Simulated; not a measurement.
**λ, α²F and ρ(T) of CoOs in the Bh ordering**

The plan: relax CoOs in the Bh ordering, check its phonons, and, if the lattice is stable, compute its Eliashberg function and ρ(T).

Method: DFT PBEsol, scalar-relativistic, plane waves, PAW.

The structure was built from a prototype and need not be the compound's stable phase.

### Step 1. The starting structure

It takes space group P-6m2 (No. 187, hexagonal). Conventional cell: a = 2.611 Å, b = 2.611 Å, c = 4.264 Å, α = 90.00°, β = 90.00°, γ = 120.00°. Nearest to Co lie 6 Co at 2.61 Å and 6 Os at 2.61 Å. Nearest to Os lie 6 Os at 2.61 Å and 6 Co at 2.61 Å. Farther neighbours are not listed.

As a file:

```cif
data_structure
_symmetry_space_group_name_H-M 'P 1'
_symmetry_Int_Tables_number 1
_cell_length_a 2.6109
_cell_length_b 2.6109
_cell_length_c 4.2637
_cell_angle_alpha 90.000
_cell_angle_beta 90.000
_cell_angle_gamma 120.000
_cell_volume 25.17
loop_
_atom_site_label
_atom_site_type_symbol
_atom_site_fract_x
_atom_site_fract_y
_atom_site_fract_z
_atom_site_occupancy
Co1 Co 0.33333 0.66667 0.25000 1
Os2 Os 0.66667 0.33333 0.75000 1
```

### Step 2. Relaxing cell and atoms

The structure is brought to rest under this functional.

input.yaml reads:

```yaml
crystal:
  lattice:
    - [2.61093, 0.0, 0.0]
    - [-1.30547, 2.26113, 0.0]
    - [0.0, 0.0, 4.26365]
  atoms:
    - { symbol: Co, position: [0.33333333, 0.66666667, 0.25], spin: 1.2 }
    - { symbol: Os, position: [0.66666667, 0.33333333, 0.75] }
kpoints:
  mp_grid: { grid: [12, 12, 8] }
hamiltonian:
  xc: pbesol
scf:
  occupations: { method: gaussian, width: 0.1 }
output:
  forces: true
  stress: true
  eigenvalues: true
  populations: true
  write_density: true
  write_potential: true
  elf: true
  volumetric_format: npy
magnetization:
  spin_polarized: true
relax:
  adjacent_minimum: "off"
  f_tol: 0.005
  max_steps: 80
  cell: { stress_tol: 0.05 }
```

On the command line:

```console
$ dft run input.yaml --threads 4 --pin off --max-ram 8192MiB --backend cpu --events-out ev --progress --plain --runs-dir out
```

Numbers of over 12 decimals in the logs are rounded to 6 here.

The log of the run:

```text
Engine: dft, x86_64-unknown-linux-gnu
Pseudopotentials: kind: paw
Pseudopotential: Co, paw, valence charge 17, recommended cutoff 420 eV (normal), Co.paw
Pseudopotential: Os, paw, valence charge 16, recommended cutoff 420 eV (normal), Os.paw
Functional definition: PBEsol
  exchange = pbesol_x
  correlation = pbesol_c
Crystal: 2 atoms, lattice volume = 25.171 Å³
Basis set: ecut = 420 eV, 525 PW (Γ), exchange–correlation on 36×36×60 points (8 copies of the dense FFT grid, shifted against one another)
Bands: 22, of which v1, the nominal top of the filled ones, is band 17 counted from 1 (16 counted from 0)
Symmetry: 12 space group operations
Space group: P-6m2 (ITA 187), of the structure as read, at distance tolerance 2.9e-5 Å
Magnetic group: BNS 187.209 (UNI 1439), of the structure as read, at distance tolerance 2.9e-5 Å
k-points: 95 of 1152 (time reversal used)
Non-local potential: Co, projectors of the file, l = 0: 3, l = 1: 2, l = 2: 3, l = 3: 1
Non-local potential: Os, projectors of the file, l = 0: 3, l = 1: 2, l = 2: 2, l = 3: 1
PAW form: soft (Blöchl's): semilocal exchange-correlation on the pseudo side does not see the compensation charge
PAW frozen core: Co, regenerated for the run's functional, and the local potential with it (the file was generated under x = pbe(κ = 0.804, μ = 0.219515), c = pbe(β = 0.066725))
PAW frozen core: Os, regenerated for the run's functional, and the local potential with it (the file was generated under x = pbe(κ = 0.804, μ = 0.219515), c = pbe(β = 0.066725))
PAW one-centre angular grid: Co, 590 points (default); XC on 64 Gauss nodes
PAW one-centre angular grid: Os, 590 points (default); XC on 64 Gauss nodes
Initial density: superposition of atomic densities (chi_scale 0.1, normalization cell)
Starting moments: Σ|m| = 1.2 μB on 1 of 2 sites
Initial wavefunctions: pseudopotential atomic-orbital guess
Functional: x = pbesol(κ = 0.804, μ = 0.123457), c = pbesol(β = 0.046)
SCF iter   1: F=—  HF=-16343.703702 eV  |F-HF|=—  |Δ(HF+E_count)|=         —  Δρ=6.70e-2 (↑4.79e-2 ↓6.70e-2)  dr2=1.99e0  dr2_m=3.83e-2  M=1.076 μB ∫|m|=1.274 μB  β_m=0.30  ethr=3.10e-3  ⟨swp⟩=4.2  Hψ=15654  notcnv=0
Mixer restart at iter 1: flushing history
preconditioner: auto → none  [metal: Δε(μ)=0.017 eV  Ē_g=8.564 eV  σ=0.100 eV  W_gap=0.10  n_scr=8 (ndim 8)  ℏωp=30.5 eV  f_vac=0.000  D(μ)=1.73/eV (n_scr^D=22)  sad-step TF]
SCF iter   2: F=—  HF=-16342.947996 eV  |F-HF|=—  |Δ(HF+E_count)|=   7.56e-1  Δρ=2.52e-2 (↑2.52e-2 ↓2.37e-2)  dr2=5.28e-1  dr2_m=2.76e-2  M=1.069 μB ∫|m|=1.282 μB  β_m=0.33  ethr=3.10e-3  ⟨swp⟩=2.2  Hψ=7829  notcnv=0  defer=158
SCF iter   3: F=—  HF=-16343.295350 eV  |F-HF|=—  |Δ(HF+E_count)|=   3.47e-1  Δρ=1.46e-2 (↑9.87e-3 ↓1.46e-2)  dr2=7.33e-2  dr2_m=1.80e-2  M=1.081 μB ∫|m|=1.300 μB  β_m=0.36  ethr=1.60e-3  ⟨swp⟩=2.2  Hψ=6556  notcnv=0  defer=158
SCF iter   4: F=—  HF=-16343.405511 eV  |F-HF|=—  |Δ(HF+E_count)|=         —  Δρ=1.59e-2 (↑1.13e-2 ↓1.59e-2)  dr2=1.70e-1  dr2_m=4.00e-3  M=1.008 μB ∫|m|=1.224 μB  β_m=0.36  ethr=2.22e-4  ⟨swp⟩=1.7  Hψ=5997  notcnv=0  defer=153
Mixer restart at iter 4: flushing history
SCF iter   5: F=—  HF=-16343.653669 eV  |F-HF|=—  |Δ(HF+E_count)|=   2.48e-1  Δρ=1.69e-2 (↑1.02e-2 ↓1.69e-2)  dr2=2.02e-1  dr2_m=3.84e-3  M=1.067 μB ∫|m|=1.287 μB  β_m=0.27  ethr=2.22e-4  ⟨swp⟩=2.3  Hψ=8286  notcnv=0  defer=156
SCF iter   6: F=—  HF=-16343.567577 eV  |F-HF|=—  |Δ(HF+E_count)|=   8.61e-2  Δρ=8.84e-3 (↑4.62e-3 ↓8.84e-3)  dr2=3.72e-2  dr2_m=2.55e-3  M=1.010 μB ∫|m|=1.223 μB  β_m=0.20  ethr=2.22e-4  ⟨swp⟩=2.2  Hψ=7187  notcnv=0  defer=156
SCF iter   7: F=—  HF=-16343.623570 eV  |F-HF|=—  |Δ(HF+E_count)|=   5.60e-2  Δρ=6.88e-3 (↑2.62e-3 ↓6.88e-3)  dr2=1.58e-2  dr2_m=2.44e-3  M=1.003 μB ∫|m|=1.212 μB  β_m=0.53  ethr=1.13e-4  ⟨swp⟩=2.0  Hψ=4999  notcnv=0  defer=156
SCF iter   8: F=—  HF=-16343.676511 eV  |F-HF|=—  |Δ(HF+E_count)|=   5.29e-2  Δρ=4.64e-3 (↑1.22e-3 ↓4.64e-3)  dr2=5.94e-3  dr2_m=1.16e-3  M=0.978 μB ∫|m|=1.175 μB  β_m=0.69  ethr=4.79e-5  ⟨swp⟩=2.0  Hψ=6129  notcnv=0  defer=156
SCF iter   9: F=—  HF=-16343.691716 eV  |F-HF|=—  |Δ(HF+E_count)|=   1.52e-2  Δρ=2.13e-3 (↑2.13e-3 ↓1.03e-3)  dr2=1.26e-3  dr2_m=8.21e-5  M=0.948 μB ∫|m|=1.134 μB  β_m=0.57  ethr=1.80e-5  ⟨swp⟩=2.0  Hψ=9476  notcnv=0  defer=160
SCF iter  10: F=—  HF=-16343.691364 eV  |F-HF|=—  |Δ(HF+E_count)|=   3.52e-4  Δρ=1.52e-4 (↑1.52e-4 ↓1.16e-4)  dr2=5.47e-6  dr2_m=1.07e-6  M=0.949 μB ∫|m|=1.134 μB  β_m=0.61  ethr=3.81e-6  ⟨swp⟩=2.1  Hψ=5868  notcnv=0  defer=158
SCF iter  11: F=—  HF=-16343.691360 eV  |F-HF|=—  |Δ(HF+E_count)|=   3.56e-6  Δρ=1.37e-4 (↑1.37e-4 ↓1.22e-4)  dr2=1.33e-5  dr2_m=2.40e-7  M=0.948 μB ∫|m|=1.133 μB  β_m=0.61  ethr=1.66e-8  ⟨swp⟩=2.0  Hψ=7199  notcnv=0  defer=160
SCF iter  12: F=—  HF=-16343.691364 eV  |F-HF|=—  |Δ(HF+E_count)|=   3.31e-6  Δρ=3.29e-5 (↑3.29e-5 ↓2.72e-5)  dr2=6.44e-7  dr2_m=6.63e-8  M=0.947 μB ∫|m|=1.132 μB  β_m=0.81  ethr=1.66e-8  ⟨swp⟩=2.0  Hψ=5198  notcnv=0  defer=159
SCF iter  13: F=—  HF=-16343.691364 eV  |F-HF|=—  |Δ(HF+E_count)|=   3.68e-7  Δρ=1.75e-5 (↑4.34e-6 ↓1.75e-5)  dr2=1.14e-7  dr2_m=1.47e-8  M=0.947 μB ∫|m|=1.132 μB  β_m=0.85  ethr=1.95e-9  ⟨swp⟩=2.1  Hψ=5254  notcnv=0  defer=159
SCF iter  14: F=—  HF=-16343.691364 eV  |F-HF|=—  |Δ(HF+E_count)|=   3.26e-8  Δρ=4.24e-6 (↑1.78e-6 ↓4.24e-6)  dr2=1.84e-9  dr2_m=2.02e-9  M=0.947 μB ∫|m|=1.132 μB  β_m=0.92  ethr=3.46e-10  ⟨swp⟩=2.0  Hψ=4901  notcnv=0  defer=159
SCF iter  15: F=-16343.691364 eV  HF=-16343.691364 eV  |F-HF|=7.30e-9  |Δ(HF+E_count)|=  9.82e-10  Δρ=3.75e-6 (↑1.70e-6 ↓3.75e-6)  dr2=7.82e-9  dr2_m=3.03e-10  M=0.947 μB ∫|m|=1.132 μB  ethr=5.56e-12  ⟨swp⟩=7.5  Hψ=22329  notcnv=0
SCF 1 converged in 15 iterations: F = -16343.691364 eV  dr2 = 7.82e-9
  greatest PAW one-centre occupation: 1.001 electrons in one spin orbital (limit 2), on the Co atom at site 0 (counted from 0), in its partial waves of l = 1
relax step   1: F+E_penalty+E_count = -16343.69136419 eV  Δ(F+E_penalty+E_count) = +0.000e0 eV  max|allowed force component| = 4.163e-17 eV/Å  Δτ_max = 0.0000 Å  P = -7.326 GPa  Ω = 25.171 Å³  (15 SCF iters, dr2 threshold 1.00e-7 eV, accepted)
Crystal: 2 atoms, lattice volume = 24.358 Å³
Basis set: ecut = 420 eV, 487 PW (Γ), exchange–correlation on 36×36×60 points (8 copies of the dense FFT grid, shifted against one another)
Initial density: handed on by an earlier stage of this run
Starting moments: Σ|m| = 1.2 μB on 1 of 2 sites; this step starts from the density that it was given
Initial wavefunctions: those handed on with the density
[...]
iter 6 did not close the SCF: its close was put off for a magnetic moment that had not settled (scf_convergence_deferred on its scf_iter line)
SCF iter   6: F=-16343.793853 eV  HF=-16343.793853 eV  |F-HF|=4.36e-9  |Δ(HF+E_count)|=   3.51e-7  Δρ=1.32e-5 (↑1.32e-5 ↓7.54e-6)  dr2=2.30e-8  dr2_m=1.31e-8  M=0.696 μB ∫|m|=0.810 μB  β_m=0.58  ethr=6.06e-10  ⟨swp⟩=6.3  Hψ=26487  notcnv=0
SCF iter   7: F=-16343.793852 eV  HF=-16343.793853 eV  |F-HF|=1.02e-7  |Δ(HF+E_count)|=   2.06e-8  Δρ=1.17e-5 (↑1.14e-5 ↓1.17e-5)  dr2=1.18e-7  dr2_m=2.00e-9  M=0.696 μB ∫|m|=0.810 μB  ethr=6.96e-11  ⟨swp⟩=5.3  Hψ=23596  notcnv=0
SCF 3 converged in 7 iterations: F = -16343.793852 eV  dr2 = 1.18e-7
relax step   3: F+E_penalty+E_count = -16343.79385244 eV  Δ(F+E_penalty+E_count) = -8.932e-5 eV  max|allowed force component| = 1.434e-16 eV/Å  Δτ_max = 0.0000 Å  P = -0.211 GPa  Ω = 24.399 Å³  energy of the carried Pulay correction = +5.293e-4 eV  (7 SCF iters, dr2 threshold 2.00e-7 eV, accepted)
[...]
relax step   4: F+E_penalty+E_count = -16343.79388311 eV  Δ(F+E_penalty+E_count) = -3.067e-5 eV  max|allowed force component| = 3.238e-17 eV/Å  Δτ_max = 0.0000 Å  P = +0.020 GPa  Ω = 24.382 Å³  energy of the carried Pulay correction = +5.429e-4 eV  (8 SCF iters, dr2 threshold 2.00e-7 eV, accepted)
Initial wavefunctions: pseudopotential atomic-orbital guess (no wavefunctions were taken with the density)
iter 1 solved again at ethr=1.08e-8 eV; its pass at ethr=3.10e-3 eV (dr2=3.55e-6 eV) is discarded
SCF iter   1: F=—  HF=-16343.793458 eV  |F-HF|=—  |Δ(HF+E_count)|=         —  Δρ=1.23e-4 (↑1.23e-4 ↓1.02e-4)  dr2=1.10e-6  dr2_m=1.01e-7  M=0.693 μB ∫|m|=0.807 μB  β_m=0.65  ethr=1.08e-8  ⟨swp⟩=3.8  Hψ=29583  notcnv=0
preconditioner: auto → none  [metal: Δε(μ)=0.010 eV  Ē_g=8.882 eV  σ=0.100 eV  W_gap=0.06  n_scr=2 (ndim 8)  ℏωp=31.0 eV  f_vac=0.000  D(μ)=2.40/eV (n_scr^D=34)]
SCF iter   2: F=—  HF=-16343.793460 eV  |F-HF|=—  |Δ(HF+E_count)|=   2.63e-6  Δρ=4.79e-5 (↑4.79e-5 ↓3.11e-5)  dr2=3.79e-7  dr2_m=3.98e-8  M=0.693 μB ∫|m|=0.807 μB  β_m=0.51  ethr=3.32e-9  ⟨swp⟩=2.4  Hψ=7366  notcnv=0
SCF iter   3: F=—  HF=-16343.793461 eV  |F-HF|=—  |Δ(HF+E_count)|=   3.13e-7  Δρ=3.13e-5 (↑3.13e-5 ↓3.12e-5)  dr2=3.85e-7  dr2_m=4.82e-9  M=0.693 μB ∫|m|=0.807 μB  β_m=0.43  ethr=1.15e-9  ⟨swp⟩=2.0  Hψ=7359  notcnv=0
SCF iter   4: F=—  HF=-16343.793461 eV  |F-HF|=—  |Δ(HF+E_count)|=   4.08e-8  Δρ=5.87e-6 (↑5.87e-6 ↓5.55e-6)  dr2=7.05e-9  dr2_m=3.41e-9  M=0.693 μB ∫|m|=0.807 μB  β_m=0.47  ethr=1.15e-9  ⟨swp⟩=2.1  Hψ=5478  notcnv=0
SCF iter   5: F=—  HF=-16343.793461 eV  |F-HF|=—  |Δ(HF+E_count)|=   6.88e-9  Δρ=4.83e-6 (↑4.83e-6 ↓3.39e-6)  dr2=1.01e-9  dr2_m=3.29e-9  M=0.693 μB ∫|m|=0.807 μB  β_m=0.59  ethr=2.14e-11  ⟨swp⟩=2.0  Hψ=6980  notcnv=0
SCF iter   6: F=—  HF=-16343.793461 eV  |F-HF|=—  |Δ(HF+E_count)|=  5.73e-10  Δρ=1.91e-6 (↑1.91e-6 ↓7.79e-7)  dr2=2.02e-10  dr2_m=2.99e-10  M=0.693 μB ∫|m|=0.807 μB  β_m=0.71  ethr=3.05e-12  ⟨swp⟩=2.1  Hψ=6959  notcnv=0
SCF iter   7: F=—  HF=-16343.793460 eV  |F-HF|=—  |Δ(HF+E_count)|=   3.55e-7  Δρ=6.95e-7 (↑6.95e-7 ↓1.63e-7)  dr2=6.86e-11  dr2_m=3.35e-11  M=0.693 μB ∫|m|=0.807 μB  β_m=0.73  ethr=1.00e-12  ⟨swp⟩=2.3  Hψ=6561  notcnv=0
SCF iter   8: F=—  HF=-16343.793460 eV  |F-HF|=—  |Δ(HF+E_count)|=  3.27e-11  Δρ=1.39e-7 (↑1.39e-7 ↓1.26e-7)  dr2=1.42e-11  dr2_m=1.06e-13  M=0.693 μB ∫|m|=0.807 μB  β_m=0.86  ethr=1.00e-12  ⟨swp⟩=1.2  Hψ=4244  notcnv=0
SCF iter   9: F=—  HF=-16343.793460 eV  |F-HF|=—  |Δ(HF+E_count)|=  3.64e-12  Δρ=8.71e-8 (↑1.35e-8 ↓8.71e-8)  dr2=2.34e-12  dr2_m=3.48e-13  M=0.693 μB ∫|m|=0.807 μB  β_m=0.93  ethr=1.00e-12  ⟨swp⟩=1.0  Hψ=4180  notcnv=0
SCF iter  10: F=—  HF=-16343.793460 eV  |F-HF|=—  |Δ(HF+E_count)|=    0.00e0  Δρ=3.31e-8 (↑1.88e-8 ↓3.31e-8)  dr2=6.72e-13  dr2_m=1.27e-14  M=0.693 μB ∫|m|=0.807 μB  β_m=0.97  ethr=1.00e-12  ⟨swp⟩=1.0  Hψ=4180  notcnv=0
SCF iter  11: F=-16343.793460 eV  HF=-16343.793460 eV  |F-HF|=3.64e-12  |Δ(HF+E_count)|=  7.28e-12  Δρ=3.02e-9 (↑2.57e-9 ↓3.02e-9)  dr2=5.40e-15  dr2_m=2.22e-16  M=0.693 μB ∫|m|=0.807 μB  ethr=1.00e-12  ⟨swp⟩=3.7  Hψ=14327  notcnv=0
SCF 5 converged in 11 iterations: F = -16343.793460 eV  dr2 = 5.40e-15
relax step   5: F+E_penalty+E_count = -16343.79346043 eV  Δ(F+E_penalty+E_count) = +4.227e-4 eV  max|allowed force component| = 6.014e-17 eV/Å  Δτ_max = 0.0000 Å  P = +0.027 GPa  Ω = 24.382 Å³  stress off target by 2.92e-2 GPa  SCF on the basis re-selected at this cell (its energy is not comparable with the rows above)  (11 SCF iters)
basis re-selected at this cell: Δ(F+E_penalty+E_count) = +4.227e-4 eV, ΔP = +0.007 GPa vs the last step (what re-selecting the basis moved, of the pressure what is left beyond the Pulay correction that the steps carried, after the strain that the cell walked since its last selection, with what the two solves' SCF thresholds leave and, on support functions, any second-order correction that the steps lacked; it is no m [...]
SCF converged after 11 iterations
Magnetization: 0.6927 μB (16.8463 up, 16.1537 down)
Absolute magnetization: 0.8090 μB (∫|ρ↑−ρ↓|, with the PAW one-centre terms)
Spin contamination: 0.0288 ħ² per cell (⟨S²⟩ above its minimum at these occupations)
Per-site moments (μB) at R_I (Å): [(0.729460, 1.045240), (-0.00534367, 1.045240)]
Free energy (F): -16343.793460 eV
Harris-Foulkes:  -16343.793460 eV  (|F-HF|=3.64e-12)
Internal energy: -16343.781471 eV  (E = F + TS)
E sigma→0 (E₀):  -16343.787466 eV
Entropy (-TS):   -0.011989 eV (-5.995 meV/atom)
Fermi energy:    23.091934 eV
--- Per-component energies (eV) ---
  E_band       = -280.028656
  E_kinetic    = 1017.434316
  E_local      = -3660.954969  (includes V_loc(G=0)·N_el)
  E_nonlocal   = 457.033395
  E_hartree    = 1546.950695
  E_xc         = -423.662116
  E_vxc        = -489.192843  (∫ρ·V_xc dr)
  E_paw        = -10361.986342  (= ΣΔE_a)
  E_vpaw       = -698.249942  (= ΣTr[D̂ρ^β])
  E_aug_tail   = -0.000001  (compensation charges beyond the density's cutoff)
  E_ewald      = -4919.032802
  E_core_change = 0.436352  (= ΣΔE_core)
  E_smearing   = -0.011989  (= −TS)
  E_closure    = 0.000000  (closes the sum)
  Σ components = -16343.793460   (vs F -16343.793460, Δ=0.00e0)
--- Forces (eV/Å), atoms counted from 1 ---
  atom   1  Co     0.00000000     0.00000000     0.00000000
  atom   2  Os     0.00000000    -0.00000000     0.00000000
  max |Σ_I F_I| component: 2.78e-17 eV/Å
--- Stress (GPa, compression-positive) ---
        0.029244       0.000000       0.000000
        0.000000       0.029244       0.000000
        0.000000       0.000000       0.021474
  P = ⅓ Tr σ = 0.0267 GPa (0.267 kbar)
--- Band table (eV; the first three rows and the last of 190) ---
  k-point 0 ↑: bands = [... 13 lower, 21.1735, 21.1735, 21.3046, 21.3046, 23.4360, 24.3374, 24.3374, 32.2014, ... 1 higher]
  k-point 1 ↑: bands = [... 13 lower, 21.0959, 21.0959, 21.5091, 21.5091, 22.8302, 24.3455, 24.3455, 32.9563, ... 1 higher]
  k-point 2 ↑: bands = [... 13 lower, 20.9127, 20.9127, 21.5526, 21.9231, 21.9231, 24.3392, 24.3392, 34.6208, ... 1 higher]
  k-point 94 ↓: bands = [... 13 lower, 21.0638, 21.9660, 22.3920, 23.5535, 24.5074, 28.3363, 31.4047, 31.6996, ... 1 higher]
--- Relaxed structure (4 steps of the walk, 4 accepted, 1 SCFs on fresh bases) ---
  F+E_penalty+E_count = -16343.79346043 eV   max|allowed force component| = 6.014e-17 eV/Å   (the final SCF, on the basis selected at the relaxed cell)
  cell:  # Å, volume = 24.3819 Å³
    - [2.635931, 2.914394779279298e-6, 0.0]
    - [-1.317968, 2.282782, 0.0]
    - [0.0, 0.0, 4.052001]
  atoms:
    - { symbol: Co, position: [0.333333, 0.666667, 0.250000] }
    - { symbol: Os, position: [0.666667, 0.333333, 0.750000] }
--- Löwdin populations: 2 sites ---
  site symbol       q [e]    m [muB]
     0     Co     16.7161     0.7089
     1     Os     15.8960     0.0059
  spilling = 0.011754 (of n_electrons = 33.000000)
```

Elapsed: 11 s, on 4 threads of Intel Xeon 6975P-C (Granite Rapids), shared host; peak memory 0.52 GiB; 38 s of CPU time.

Step by step:

| step | energy less that of the first step (eV) | largest force component (eV/Å) | pressure (GPa) | volume (Å³) |
| --- | --- | --- | --- | --- |
| 1 | 0.0000 | 0.0000 | -7.33 | 25.17 |
| 2 | -0.1024 | 0.0000 | 0.36 | 24.36 |
| 3 | -0.1025 | 0.0000 | -0.21 | 24.40 |
| 4 | -0.1025 | 0.0000 | 0.02 | 24.38 |
| 5* | -0.1021 | 0.0000 | 0.03 | 24.38 |

Relaxation steps marked * repeat the geometry before them on a plane-wave basis chosen anew for their cell, so energy and pressure can jump there.

Forces are held to the 12 operations that the run works with; a distortion that breaks them can't arise in this run.

| conventional cell, symmetrised | before | after | change |
| --- | --- | --- | --- |
| a (Å) | 2.611 | 2.636 | +1.0 % |
| b (Å) | 2.611 | 2.636 | +1.0 % |
| c (Å) | 4.264 | 4.052 | -5.0 % |
| volume (Å³/atom) | 12.59 | 12.19 | -3.1 % |

The relaxed structure:

```xyz
2
Lattice="2.6359 0.0000 0.0000 -1.3180 2.2828 0.0000 0.0000 0.0000 4.0520" Properties=species:S:1:pos:R:3 pbc="T T T"
Co    0.0000    1.5219    1.0130
Os    1.3180    0.7609    3.0390
```

Numbers from this step:

```yaml
magnetization: 0.6927 μB
absolute_magnetization: 0.8090 μB
site_moments: 0.7295, -0.005344 μB
pressure: 0.02665 GPa
volume_per_atom: 12.19 Å³
metallic_on_mesh: yes
gap_on_the_k_mesh: 0 eV
```

Spin density in the ac plane at fractional y = 0.333, with atoms of Os within 0.2 Å of it.

Values in e/Å³, 21 rows by 14 columns:
```
-0.005 -0.004 -0.003 -0.003 -0.004 -0.006 -0.007 -0.005  0.002  0.009  0.008  0.000 -0.006 -0.007
-0.005 -0.003 -0.002 -0.002 -0.003 -0.006 -0.009 -0.008  0.003  0.016  0.013 -0.002 -0.009 -0.008
-0.002  0.000  0.000  0.000 -0.001 -0.003 -0.008 -0.014 -0.006  0.007  0.004 -0.010 -0.013 -0.006
 0.005  0.003  0.002  0.002  0.004  0.005  0.003 -0.005 -0.008 -0.003 -0.004 -0.008 -0.002  0.004
 0.010  0.005  0.003  0.004  0.006  0.012  0.015  0.010  0.001 -0.001 -0.001  0.003  0.012  0.015
 0.008  0.004  0.003  0.003  0.005  0.009  0.010  0.004 -0.003 -0.002 -0.003 -0.002  0.006  0.011
 0.001  0.001  0.001  0.001  0.001  0.001 -0.004 -0.012 -0.009  0.001 -0.002 -0.011 -0.010 -0.002
-0.004 -0.002 -0.001 -0.001 -0.002 -0.005 -0.009 -0.012 -0.001  0.014  0.010 -0.005 -0.012 -0.008
-0.005 -0.003 -0.003 -0.003 -0.004 -0.006 -0.008 -0.006  0.004  0.014  0.012  0.000 -0.007 -0.007
-0.005 -0.003 -0.003 -0.003 -0.004 -0.005 -0.006 -0.005  0.000  0.004  0.003 -0.002 -0.006 -0.006
-0.004 -0.002 -0.001 -0.001 -0.002 -0.004 -0.005 -0.005 -0.004 -0.003 -0.003 -0.005 -0.006 -0.005
-0.001  0.002  0.004  0.004  0.002 -0.001 -0.004 -0.006 -0.006 -0.006 -0.007 -0.006 -0.005 -0.003
 0.006  0.012  0.016  0.015  0.011  0.005 -0.001 -0.005 -0.007 -0.008 -0.007 -0.006 -0.004  0.000
 0.019  0.033  0.042  0.041  0.030  0.017  0.005 -0.002 -0.006 -0.008 -0.007 -0.006 -0.001  0.007
 0.036  0.064  0.082  0.080  0.059  0.032  0.012  0.000 -0.005 -0.007 -0.007 -0.005  0.002  0.014
 0.041  0.073  0.095  0.093  0.067  0.037  0.013  0.001 -0.005 -0.007 -0.007 -0.004  0.003  0.016
 0.028  0.049  0.062  0.060  0.045  0.025  0.009 -0.001 -0.006 -0.007 -0.007 -0.005  0.000  0.011
 0.011  0.021  0.027  0.026  0.019  0.010  0.002 -0.004 -0.006 -0.008 -0.008 -0.006 -0.003  0.003
 0.002  0.006  0.009  0.009  0.005  0.001 -0.003 -0.005 -0.007 -0.007 -0.007 -0.006 -0.005 -0.002
-0.002  0.000  0.001  0.001 -0.001 -0.003 -0.005 -0.006 -0.006 -0.005 -0.005 -0.006 -0.006 -0.004
-0.004 -0.003 -0.002 -0.002 -0.003 -0.005 -0.006 -0.005 -0.003  0.000 -0.001 -0.004 -0.006 -0.006
```
Columns run along a (2.6 Å), rows up along c (4.1 Å). Atoms in or near the plane, at fractional coordinates: Os at (0.67, 0.75).

ELF in the ac plane at fractional y = 0.333, with atoms of Os within 0.2 Å of it. It is the smooth field of the valence electrons, not physical close to the nuclei.

Ten even steps from '0' (0.14) to '9' (0.70):
```
23333223555432
22332246899853
22332369999985
32432489867997
42433599623798
42432589745898
32432479988996
22332258999974
23332235777642
33333222333322
32112333222233
10001233333333
00000013333321
00000001233210
00110001222200
01110001222100
00000001222210
00000012333321
10000123333332
21011233322333
33223322222223
```
Columns run along a (2.6 Å), rows up along c (4.1 Å). Atoms in or near the plane, at fractional coordinates: Os at (0.67, 0.75).

Valence density in the ac plane at fractional y = 0.333, with atoms of Os within 0.2 Å of it. It is the smooth field of the valence electrons, not physical close to the nuclei.

Ten even steps from '0' (0.3 e/Å³) to '9' (7.9 e/Å³):
```
00000000111100
00000012344320
00000124788641
10000147999863
10000148999973
10000147999963
00000136899752
00000013566431
00000001232210
00000000011000
00000000000000
00000000000000
00000000000000
00000000000000
00110000000000
01111000000000
00110000000000
00000000000000
00000000000000
00000000000000
00000000000000
```
Columns run along a (2.6 Å), rows up along c (4.1 Å). Atoms in or near the plane, at fractional coordinates: Os at (0.67, 0.75).

The largest force is now zero by symmetry and the largest stress component 0.029 GPa.

(Part 1 of 5 ends here.)

[Logs are printed without paths, hosts, clocks, repeated set-up lines and the standing remarks that a program may print on its own settings, such as how far it seeks lower states.]

[Hosts, paths, dates, database ids (printed as entryN), source tags and the programs' standing remarks are cut or masked in the printed files.]
